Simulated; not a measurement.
# Photoemission of amorphous In2O3, part 2 of 7

How wide do site differences make the core lines of amorphous In2O3? Spin–orbit coupling is left out of the bands throughout.

DFT, LDA, plane-wave PAW, scalar-relativistic; PAW set soft_1.

So far: Set-up; Relaxing the atoms.

## Step 3: Dynamics at 3000 K

A short run with the thermostat set to 3000 K, starting from rest and too brief to equilibrate, lets the random network rearrange; the cutoff and mesh are cut down, since only a plausible structure is wanted. It starts from the last accepted geometry of the run before, which hadn't met its force target.

input.yaml reads:

```yaml
crystal:
  lattice:
    - [7.5607904869, 0.0, 0.0]
    - [0.0, 7.5607904869, 0.0]
    - [0.0, 0.0, 7.5607904869]
  atoms:
    - { symbol: In, position: [0.72988823, 0.91482432, 0.51647999] }
    - { symbol: In, position: [0.32069173, 0.14099412, 0.47142584] }
    - { symbol: In, position: [0.37994149, 0.96800884, 0.94605875] }
    - { symbol: In, position: [0.85887051, 0.34055407, 0.42281902] }
    - { symbol: In, position: [1.01511211, 0.93622962, 0.17493515] }
    - { symbol: In, position: [0.29393315, 0.44513216, 0.77250692] }
    - { symbol: In, position: [0.51704594, 0.54077097, 0.24434707] }
    - { symbol: In, position: [0.91534503, 0.48136065, 0.9868074] }
    - { symbol: In, position: [0.19852871, 0.66975907, 0.49371994] }
    - { symbol: In, position: [0.66364013, 0.56825381, 0.70541883] }
    - { symbol: In, position: [-0.01563276, 0.01848114, 0.73830852] }
    - { symbol: In, position: [0.66018851, 0.12819427, 0.07013592] }
    - { symbol: O, position: [0.36325792, 0.43014431, 0.43895662] }
    - { symbol: O, position: [0.59246861, 0.19634534, 0.58622124] }
    - { symbol: O, position: [0.19533711, 0.32773729, 0.14135943] }
    - { symbol: O, position: [0.44159682, 0.85904285, 0.53553051] }
    - { symbol: O, position: [0.21887672, 0.15294618, 0.20611152] }
    - { symbol: O, position: [0.19313668, 0.69708571, 0.20260884] }
    - { symbol: O, position: [0.54082705, 0.25515824, 0.75771852] }
    - { symbol: O, position: [0.4751683, -0.1797943, 0.72568907] }
    - { symbol: O, position: [0.74237145, 0.69090117, 0.34422234] }
    - { symbol: O, position: [0.83046303, 0.7166662, 0.14529248] }
    - { symbol: O, position: [0.3536937, 0.38162306, 0.05238857] }
    - { symbol: O, position: [0.37235948, 0.76319216, 0.16802595] }
    - { symbol: O, position: [0.17730157, 0.20880462, 0.69213715] }
    - { symbol: O, position: [0.71496836, 0.37918813, 0.16342643] }
    - { symbol: O, position: [0.90354402, 0.16007017, -0.03553782] }
    - { symbol: O, position: [0.1311843, 0.88333489, 0.92080107] }
    - { symbol: O, position: [0.10447267, 0.9289571, 0.46370733] }
    - { symbol: O, position: [0.80486611, 1.07958963, 0.3076755] }
kpoints:
  mp_grid: { grid: [1, 1, 1] }
scf:
  occupations: { method: fermi_dirac, width: 0.1 }
  n_extra_bands: 21
hamiltonian:
  xc: lda
  pseudopotentials: { kind: paw, paw: { folder: soft_1 }, xc_functional: pbe }
output:
  forces: true
basis:
  ecutwfc: 320
md:
  timestep: 1.5
  n_steps: 495
  ensemble: nvt_langevin
  temperature: 3000
  seed: 0
```

Command:

```bash
dft run input.yaml --threads 8 --pin off --max-ram 23552MiB --backend cpu --events-out ev --progress --plain --runs-dir out
```

Numbers of over 12 decimals in the logs are rounded to 6 here.

The log of the run:

```text
Warning: md: disabling space-group detection — thermal motion breaks the input geometry's symmetry, so no spatial operation reduces the k-mesh or symmetrises the density; time reversal is kept, so that k and −k are solved as one point where they differ and the mesh holds both, and exact exchange and, on two spinor components, a DFT+U term hold to it where the run has them: on two components no moment then forms, and  [...]
[...]
Crystal: 30 atoms, lattice volume = 432.217 Å³
Basis set: ecut = 320 eV, 5575 PW (Γ)
Bands: 153, of which v1, the nominal top of the filled ones, is band 132 counted from 1 (131 counted from 0)
Symmetry: 1 space group operations
k-points: 1
[...]
SCF iter   1: F=—  HF=-75490.072033 eV  |F-HF|=—  |Δ(HF+E_count)|=         —  Δρ=1.54e-1  dr2=2.27e2  ethr=3.10e-3  ⟨swp⟩=6.0  Hψ=552  notcnv=0
[...]
SCF iter  11: F=-75454.611975 eV  HF=-75454.611975 eV  |F-HF|=7.06e-9  |Δ(HF+E_count)|=   2.94e-8  Δρ=1.86e-6  dr2=1.75e-8  ethr=1.14e-11  ⟨swp⟩=5.0  Hψ=524  notcnv=0
SCF 1 converged in 11 iterations: F = -75454.611975 eV  dr2 = 1.75e-8
[...]
md step     0: t =     0.00 fs  T =     0.0 K  F+E_penalty+E_count = -75454.61197486 eV  E_kin = 0.000000 eV  (11 SCF iters)
[...]
SCF iter   8: F=-75454.610843 eV  HF=-75454.610843 eV  |F-HF|=1.58e-8  |Δ(HF+E_count)|=   2.84e-9  Δρ=2.26e-6  dr2=2.06e-8  ethr=1.14e-11  ⟨swp⟩=4.0  Hψ=460  notcnv=0
SCF 2 converged in 8 iterations: F = -75454.610843 eV  dr2 = 2.06e-8
md step     1: t =     1.50 fs  T =    94.9 K  F+E_penalty+E_count = -75454.61084282 eV  E_kin = 0.367877 eV  (8 SCF iters)
[...]
SCF iter   9: F=-75454.600372 eV  HF=-75454.600372 eV  |F-HF|=2.33e-10  |Δ(HF+E_count)|=   1.78e-8  Δρ=1.02e-6  dr2=5.01e-9  ethr=1.14e-11  ⟨swp⟩=2.0  Hψ=567  notcnv=0
SCF 3 converged in 9 iterations: F = -75454.600372 eV  dr2 = 5.01e-9
md step     2: t =     3.00 fs  T =   200.1 K  F+E_penalty+E_count = -75454.60037226 eV  E_kin = 0.775969 eV  (9 SCF iters)
[... from here on, the SCF cycles and remarks between the steps are left out ...]
md step     3: t =     4.50 fs  T =   283.2 K  F+E_penalty+E_count = -75454.57504964 eV  E_kin = 1.098320 eV  (9 SCF iters)
md step     4: t =     6.00 fs  T =   328.9 K  F+E_penalty+E_count = -75454.53626670 eV  E_kin = 1.275539 eV  (9 SCF iters)
md step     5: t =     7.50 fs  T =   369.8 K  F+E_penalty+E_count = -75454.48168131 eV  E_kin = 1.434083 eV  (8 SCF iters)
md step     6: t =     9.00 fs  T =   470.3 K  F+E_penalty+E_count = -75454.41466449 eV  E_kin = 1.823569 eV  (8 SCF iters)
md step     7: t =    10.50 fs  T =   551.4 K  F+E_penalty+E_count = -75454.34412817 eV  E_kin = 2.138129 eV  (8 SCF iters)
md step     8: t =    12.00 fs  T =   555.0 K  F+E_penalty+E_count = -75454.26791051 eV  E_kin = 2.152004 eV  (8 SCF iters)
md step     9: t =    13.50 fs  T =   595.6 K  F+E_penalty+E_count = -75454.17867978 eV  E_kin = 2.309441 eV  (8 SCF iters)
md step    10: t =    15.00 fs  T =   746.8 K  F+E_penalty+E_count = -75454.07692055 eV  E_kin = 2.895891 eV  (9 SCF iters)
md step    11: t =    16.50 fs  T =   770.5 K  F+E_penalty+E_count = -75453.94577671 eV  E_kin = 2.987854 eV  (8 SCF iters)
md step    12: t =    18.00 fs  T =   795.5 K  F+E_penalty+E_count = -75453.77850496 eV  E_kin = 3.084737 eV  (8 SCF iters)
md step    13: t =    19.50 fs  T =   858.8 K  F+E_penalty+E_count = -75453.59315955 eV  E_kin = 3.330287 eV  (8 SCF iters)
md step    14: t =    21.00 fs  T =   830.7 K  F+E_penalty+E_count = -75453.40215718 eV  E_kin = 3.221178 eV  (8 SCF iters)
md step    15: t =    22.50 fs  T =   912.6 K  F+E_penalty+E_count = -75453.20114597 eV  E_kin = 3.538704 eV  (8 SCF iters)
md step    16: t =    24.00 fs  T =   916.1 K  F+E_penalty+E_count = -75452.98063275 eV  E_kin = 3.552524 eV  (8 SCF iters)
md step    17: t =    25.50 fs  T =   945.1 K  F+E_penalty+E_count = -75452.74671333 eV  E_kin = 3.664956 eV  (8 SCF iters)
md step    18: t =    27.00 fs  T =   886.1 K  F+E_penalty+E_count = -75452.52302039 eV  E_kin = 3.436104 eV  (8 SCF iters)
md step    19: t =    28.50 fs  T =   900.7 K  F+E_penalty+E_count = -75452.35034425 eV  E_kin = 3.492615 eV  (8 SCF iters)
md step    20: t =    30.00 fs  T =   895.8 K  F+E_penalty+E_count = -75452.21053187 eV  E_kin = 3.473565 eV  (9 SCF iters)
md step    21: t =    31.50 fs  T =   931.7 K  F+E_penalty+E_count = -75452.12771277 eV  E_kin = 3.612963 eV  (8 SCF iters)
md step    22: t =    33.00 fs  T =   961.3 K  F+E_penalty+E_count = -75452.10804461 eV  E_kin = 3.727648 eV  (8 SCF iters)
md step    23: t =    34.50 fs  T =  1068.3 K  F+E_penalty+E_count = -75452.10465976 eV  E_kin = 4.142606 eV  (8 SCF iters)
md step    24: t =    36.00 fs  T =  1025.0 K  F+E_penalty+E_count = -75452.08853521 eV  E_kin = 3.974812 eV  (8 SCF iters)
md step    25: t =    37.50 fs  T =  1021.7 K  F+E_penalty+E_count = -75452.05336069 eV  E_kin = 3.962121 eV  (8 SCF iters)
md step    26: t =    39.00 fs  T =   993.1 K  F+E_penalty+E_count = -75452.01042208 eV  E_kin = 3.851191 eV  (8 SCF iters)
md step    27: t =    40.50 fs  T =   996.6 K  F+E_penalty+E_count = -75451.94873897 eV  E_kin = 3.864770 eV  (8 SCF iters)
md step    28: t =    42.00 fs  T =  1031.3 K  F+E_penalty+E_count = -75451.87756825 eV  E_kin = 3.998989 eV  (8 SCF iters)
md step    29: t =    43.50 fs  T =  1087.8 K  F+E_penalty+E_count = -75451.81375733 eV  E_kin = 4.218092 eV  (8 SCF iters)
md step    30: t =    45.00 fs  T =  1039.3 K  F+E_penalty+E_count = -75451.74283372 eV  E_kin = 4.030151 eV  (10 SCF iters)
md step    31: t =    46.50 fs  T =  1086.0 K  F+E_penalty+E_count = -75451.64774354 eV  E_kin = 4.211331 eV  (8 SCF iters)
md step    32: t =    48.00 fs  T =  1019.0 K  F+E_penalty+E_count = -75451.51700794 eV  E_kin = 3.951404 eV  (8 SCF iters)
md step    33: t =    49.50 fs  T =  1088.2 K  F+E_penalty+E_count = -75451.37959623 eV  E_kin = 4.219963 eV  (8 SCF iters)
md step    34: t =    51.00 fs  T =  1061.5 K  F+E_penalty+E_count = -75451.25306870 eV  E_kin = 4.116313 eV  (9 SCF iters)
md step    35: t =    52.50 fs  T =  1104.0 K  F+E_penalty+E_count = -75451.12208207 eV  E_kin = 4.281022 eV  (8 SCF iters)
md step    36: t =    54.00 fs  T =  1221.5 K  F+E_penalty+E_count = -75451.00343525 eV  E_kin = 4.736615 eV  (8 SCF iters)
md step    37: t =    55.50 fs  T =  1216.8 K  F+E_penalty+E_count = -75450.95755576 eV  E_kin = 4.718381 eV  (8 SCF iters)
md step    38: t =    57.00 fs  T =  1208.7 K  F+E_penalty+E_count = -75450.97684829 eV  E_kin = 4.687002 eV  (9 SCF iters)
md step    39: t =    58.50 fs  T =  1185.9 K  F+E_penalty+E_count = -75451.04111802 eV  E_kin = 4.598528 eV  (9 SCF iters)
[...]
md step    53: t =    79.50 fs  T =  1882.8 K  F+E_penalty+E_count = -75451.34144306 eV  E_kin = 7.301059 eV  (9 SCF iters)
md step    54: t =    81.00 fs  T =  1945.7 K  F+E_penalty+E_count = -75451.46101071 eV  E_kin = 7.545220 eV  (9 SCF iters)
md step    55: t =    82.50 fs  T =  2036.8 K  F+E_penalty+E_count = -75451.62568223 eV  E_kin = 7.898341 eV  (9 SCF iters)
md step    56: t =    84.00 fs  T =  2174.8 K  F+E_penalty+E_count = -75451.78863237 eV  E_kin = 8.433511 eV  (9 SCF iters)
md step    57: t =    85.50 fs  T =  2140.4 K  F+E_penalty+E_count = -75451.89500722 eV  E_kin = 8.300020 eV  (9 SCF iters)
md step    58: t =    87.00 fs  T =  2104.7 K  F+E_penalty+E_count = -75451.94486626 eV  E_kin = 8.161659 eV  (9 SCF iters)
md step    59: t =    88.50 fs  T =  2168.4 K  F+E_penalty+E_count = -75451.96219504 eV  E_kin = 8.408688 eV  (8 SCF iters)
md step    60: t =    90.00 fs  T =  2273.8 K  F+E_penalty+E_count = -75451.93405069 eV  E_kin = 8.817377 eV  (12 SCF iters)
md step    61: t =    91.50 fs  T =  2276.3 K  F+E_penalty+E_count = -75451.84307770 eV  E_kin = 8.826856 eV  (9 SCF iters)
md step    62: t =    93.00 fs  T =  2386.0 K  F+E_penalty+E_count = -75451.71043946 eV  E_kin = 9.252542 eV  (10 SCF iters)
md step    63: t =    94.50 fs  T =  2356.0 K  F+E_penalty+E_count = -75451.55409449 eV  E_kin = 9.136199 eV  (10 SCF iters)
SCF iter   1: F=—  HF=-75451.384494 eV  |F-HF|=—  |Δ(HF+E_count)|=         —  Δρ=1.45e-3  dr2=8.14e-3  ethr=2.20e-5  ⟨swp⟩=3.0  Hψ=360  notcnv=0  defer=4
[...]
SCF iter   9: F=-75451.383804 eV  HF=-75451.383804 eV  |F-HF|=2.41e-8  |Δ(HF+E_count)|=   1.09e-8  Δρ=2.66e-6  dr2=2.84e-8  ethr=1.14e-11  ⟨swp⟩=3.0  Hψ=453  notcnv=0
SCF 65 converged in 9 iterations: F = -75451.383804 eV  dr2 = 2.84e-8
md step    64: t =    96.00 fs  T =  2366.8 K  F+E_penalty+E_count = -75451.38380353 eV  E_kin = 9.178098 eV  (9 SCF iters)
SCF iter   1: F=—  HF=-75451.200700 eV  |F-HF|=—  |Δ(HF+E_count)|=         —  Δρ=1.07e-3  dr2=2.91e-3  ethr=3.08e-5  ⟨swp⟩=2.0  Hψ=333  notcnv=0  defer=4
[...]
SCF iter   4: F=—  HF=-75451.200293 eV  |F-HF|=—  |Δ(HF+E_count)|=   3.02e-5  Δρ=5.81e-5  dr2=1.62e-5  e
```

Wall time 5.2 min (8 threads of INTEL XEON PLATINUM 8581C at 2.10GHz (Emerald Rapids), shared host); peak memory 0.5 GiB.

The trajectory, sampled:

```csv
time (fs),T (K),potential (meV/atom)
0.0,0,0.0
49.5,1088,107.7
99.0,2269,121.0
148.5,2694,133.8
198.0,2911,52.1
247.5,3226,111.7
297.0,3877,84.0
346.5,3601,72.5
396.0,3601,38.8
445.5,3134,40.6
495.0,2507,163.3
544.5,2965,40.7
594.0,2639,58.9
643.5,3059,7.2
693.0,3606,-17.8
742.5,4294,2.9
```

Mean square displacement at the end: In 1.4 Å², O 3.5 Å².

Positions (Å) and forces (eV/Å) at 742.5 fs:

```xyz
30
Lattice="7.561 0.000 0.000 0.000 7.561 0.000 0.000 0.000 7.561" Properties=species:S:1:pos:R:3:forces:R:3 pbc="T T T"
In    5.958    7.088    3.722    1.393   -1.570    0.633
In    3.793    2.170    3.139   -0.202    0.253   -0.590
In    3.179    7.621    5.448    3.024   -3.724    2.627
In    6.652    3.001    2.208    1.148    3.409   -0.863
In    8.500    8.158    2.371    0.618   -0.376   -0.251
In    0.719    3.597    5.119    0.606    1.010   -1.537
In    4.022    5.270    0.563    1.400   -2.276    0.584
In    7.625    5.518    7.360    3.667    1.257   -1.284
In    2.568    5.380    3.303   -1.440    1.066   -4.470
In    4.946    3.893    5.442    0.008    1.548   -1.776
In    0.949    0.804    6.062   -5.301    2.354    3.074
In    5.428    1.489   -0.051   -0.653   -1.533    0.005
O     4.758    4.038    2.531   -2.046   -0.485    1.045
O     6.384    1.715    5.638    1.143   -3.131    1.211
O     1.273    2.960    2.588   -0.854   -1.001    0.484
O     3.949    7.454    3.614   -0.268   -1.654   -1.108
O     0.802    3.065   -0.544   -0.529    0.164   -0.087
O     2.132    5.521    1.137   -0.859   -0.052    1.755
O     3.934    1.937    5.227    2.636    1.493    0.853
O     6.552   -1.994    5.326   -1.863   -1.100    0.325
O     6.369    2.906    4.257    0.863    1.359   -0.560
O     6.077    5.026    0.714   -0.690   -0.531    2.089
O     2.701    4.709   -2.515    1.723   -2.324    1.664
O     3.871    7.145    0.052    0.798    3.633   -2.608
O     2.093    1.592    4.576   -3.448    0.490   -2.097
O     4.630    3.401   -0.269   -0.679   -0.934    1.403
O     7.933    0.379    0.428   -0.870   -0.641   -0.044
O     1.269    6.449    5.521    0.555    1.316    1.465
O     0.259    6.212    3.210    0.096    2.298   -1.380
O     5.594    8.802    2.172    0.023   -0.316   -0.560
```

The pair distribution g(r) has structure finer than the step of the table below, so its rows give means over 0.2 Å, whole bins alone (the curve runs from 0.0331 to 5.26 Å). Peaks (Å: height): O–O 2.68: 1.40, 3.01: 2.04, 3.34: 1.80, 3.54: 1.73, 3.74: 1.49, 3.94: 1.32, 4.13: 1.15; O–In 2.08: 4.71, 3.67: 1.27, 4.33: 1.62, 4.73: 1.44; In–In 2.41: 1.24, 3.08: 3.15, 3.34: 3.40, 3.67: 2.41, 4.07: 2.02, 4.27: 2.03, 4.80: 1.57.

From the last frames. The pair distribution g(r) by r; means over each step:

```csv
r (Å),O–O,O–In,In–In
1.4,0,0,0
1.6,0.0170,0,0
1.8,0.320,0.626,0
2.0,0.141,3.13,0
2.2,0.220,3.01,0
2.4,0.693,1.65,0.410
2.6,1.21,1.13,0
2.8,1.000,0.865,0.0828
3.0,1.58,0.452,1.45
3.2,1.16,0.352,1.96
3.4,1.44,0.778,1.83
3.6,1.49,0.969,1.23
3.8,1.19,0.613,1.49
4.0,1.06,0.917,0.960
4.2,0.759,1.10,1.40
4.4,0.732,1.15,0.934
4.6,0.672,0.963,0.829
4.8,0.791,1.21,1.21
5.0,0.779,0.929,0.798
```

Beyond half the shortest lattice vector, 3.8 Å, g(r) counts periodic images.

Numbers from this step:

```
free energy             : -75454.5257 eV
energy at zero smearing : -75454.3694 eV
smearing term TS        : 0.3126 eV
Fermi energy            : 8.057 eV
gap by band count       : 0.1294 eV
symmetry operations     : 1
```

(Continued in part 3 of 7.)

[Logs are printed without paths, hosts, clocks, repeated set-up lines and the standing remarks that a program may print on its own settings, such as how far it seeks lower states.]

[Hosts, paths, dates, database ids (printed as entryN), source tags and the programs' standing remarks are cut or masked in the printed files.]

[Maps of the electrostatic potential energy from the program leave out the sawtooth potential of an applied field or a dipole correction, so their vacuum need not be flat; work functions include it.]
